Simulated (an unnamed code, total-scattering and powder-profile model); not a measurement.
**A powder scan of TiB6**

Simulated profile: kinematic lines, pseudo-Voigt shape with a Gaussian part from the instrument and a Lorentzian part 0.9λ/(D cos θ) + 4ε tan θ from the sample; no absorption or asymmetry.

Set-up: Mo Kα1+Kα2 X-rays, λ = 0.709319 Å (Kα1); 2° to 55° in steps of 0.013°; instrument width H² = U tan²θ + V tan θ + W with U = 0.027, V = -0.00566, W = 0.00864 deg²; strongest peak 100000 counts, Poisson noise, background 1 % of it at low angle. The phase is pure TiB6. The structure is made up (other elements in a known structure type) and was relaxed with DFT (PBE) in that symmetry; it need not be stable. Peaks picked from the smoothed scan:

```
2θ (°)  height  FWHM (°)
10.056    11.6     0.228
14.235   100.0     0.255
17.451    47.8     0.273
20.173    23.9     0.292
22.580    35.9     0.311
24.763     7.9     0.320
28.667     4.7     0.342
30.443    26.1     0.373
32.132    17.9     0.372
33.742     6.1     0.380
36.781     2.1     0.387
38.223     6.4     0.437
40.979     2.3     0.420
42.301     5.0     0.441
43.578     5.5     0.482
46.078     2.2     0.436
47.273     4.8     0.509
48.475     2.2     0.445
53.002     3.3     0.566
54.078     2.0     0.294
```

Picked widths are read at half the prominence, so those of peaks with close neighbours or at the end of the range are artefacts. Each line has a Kα2 partner, which isn't picked apart here.

Q: What cell do the peaks give, and how far can it be trusted?

On cubic axes (1/d² = (h² + k² + l²)/a²) the peaks free of neighbours at other d are 10.056° = 100, 14.235° = 110, 17.451° = 111, 20.173° = 200, 22.580° = 210, 24.763° = 211, 28.667° = 220, 30.443° = 221, 32.132° = 310, 33.742° = 311, 36.781° = 320, 38.223° = 321, 40.979° = 400, 42.301° = 322+410, 43.578° = 330+411, 46.078° = 420, 47.273° = 421, 48.475° = 332. Least squares on the picked positions gives a = 4.0528 Å, r.m.s. 0.0093° in 2θ. Where Kα1 and Kα2 aren't resolved the maximum lies above the Kα1 position, which biases the cell low.

The simulation used a = 4.0539 Å in Pm-3m, with crystallites of 25 nm and microstrain 0.001; 23 lines above 0.2 % of the strongest lie in the range and 20 maxima were picked. The fitted edges miss the true ones by up to 0.0011 Å.

In the true structure no condition holds for general hkl: the lattice is primitive. The space group sets no further condition on zones or rows. Absences alone leave P23, Pm-3, P432, P-43m and Pm-3m; intensities must choose among them.

Run time: 1.8 s on 4 threads of AMD EPYC 9B45 (Zen 5), shared host (unnamed code, cell relaxation, PBE, TiB6, 7 atoms, k-mesh 6×6×6, cutoff 420 eV).

[Logs are printed without paths, hosts, clocks, repeated set-up lines and the standing remarks that a program may print on its own settings, such as how far it seeks lower states.]

[A formula made up here can match a known compound.]
